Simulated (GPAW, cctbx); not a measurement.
# By hand: from a DFT structure factor to an extinction distance in YBRh3

YBRh3, Pm-3m (no. 221), a = 4.2096 Å, b = 4.2096 Å, c = 4.2096 Å, α = 90.00°, β = 90.00°, γ = 90.00°.

```
atom  mult.    x    y    z
 Rh1      3    0  1/2  1/2
  Y1      1    0    0    0
  B1      1  1/2  1/2  1/2
```

The structure was built from the perovskite structure type, with a starting volume within about 10 % of a database entry's, and then relaxed; it need not be the stable form.

A DFT run (GPAW, PBE, 550 eV, 6×6×6 k-points, Fermi–Dirac width 0.1 eV) gives the static X-ray structure factor of 010 as 10.236 e for the conventional cell; superposed free atoms give 10.107 e. **Problem.** Find the Fourier component V of the crystal potential and the two-beam extinction distance at 200 kV in both cases.

## Step 1: Geometry

The cell volume is Ω = 74.60 Å³ and d(010) = 4.2096 Å, so g = 1/d = 0.2376 Å⁻¹.

## Step 2: The nuclei

Electrons feel nuclei as well as electrons, so the nuclear charges are summed with the same phases.

Phase sums Σ exp(2πi h·x), turned so that the total is real and positive: Rh +1.000, Y -1.000, B +1.000. Then F_Z = 45 × (+1.000) + 39 × (-1.000) + 5 × (+1.000) = 11.00 e. The electron term has the same sign for this reflection.

## Step 3: Mott–Bethe

Poisson's equation, term by term, gives V = (e/4πε₀)(F_Z − F)/(πΩg²), with e/4πε₀ = 14.3996 V Å.

The prefactor is 14.3996 × 4.2096²/(π × 74.60) = 1.08884 V per electron. Free atoms: (11.00 − 10.107) × 1.08884 = 0.972 V. Crystal: (11.00 − 10.236) × 1.08884 = 0.832 V. F changes by +1.28 % and V by -14.4 %: the same 0.13 e is measured against F_Z − F = 0.9 e in place of F = 10.1 e.

## Step 4: Extinction distance

In the two-beam case ξ = 1/(λU) with U = 2γm₀eV/h², that is ξ = 150.41 V Å²/(γλV).

At 200 kV, λ = 0.02508 Å and γ = 1.3914. Free atoms: ξ = 4433 Å. Crystal: ξ = 5182 Å. The thickness fringes go as sin²(πt/ξ), so the two patterns slip by a quarter of a period when t|1/ξ₁ − 1/ξ₀| = 1/4, at t ≈ 767 nm. Thermal motion, absorption and many-beam coupling, left out here, change a real pattern.

## Step 5: Answer

V(010) is 0.83 V against 0.97 V, and ξ is 5182 against 4433 Å. Limits: static atoms, two beams.

What the underlying runs cost (YBRh3), on shared hosts:

| program | run | level | atoms | k-mesh | cutoff | hardware | wall time |
| --- | --- | --- | --- | --- | --- | --- | --- |
| GPAW | relaxation | PBE | 5 | 5×5×5 | 670 eV | 4 MPI ranks of Intel Xeon Platinum 8488C (Sapphire Rapids) | 21 s |
| GPAW | SCF and density | PBE | 5 | 6×6×6 | 550 eV | 4 MPI ranks of Intel Xeon Platinum 8488C (Sapphire Rapids) | 15 s |
| cctbx | structure factors | – | – | – | – | 1 thread of Intel Xeon Platinum 8488C (Sapphire Rapids) | 0.22 s |

Each time is that of one step. Some steps read the files of earlier runs, which need not all be listed here.

[Outputs are excerpts: Python notices, other lines and further rows are left out; steps that failed or that the build refused (PBEsol, TPSS) are not shown.]

[Logs are printed without paths, hosts, clocks, repeated set-up lines and the standing remarks that a program may print on its own settings, such as how far it seeks lower states.]
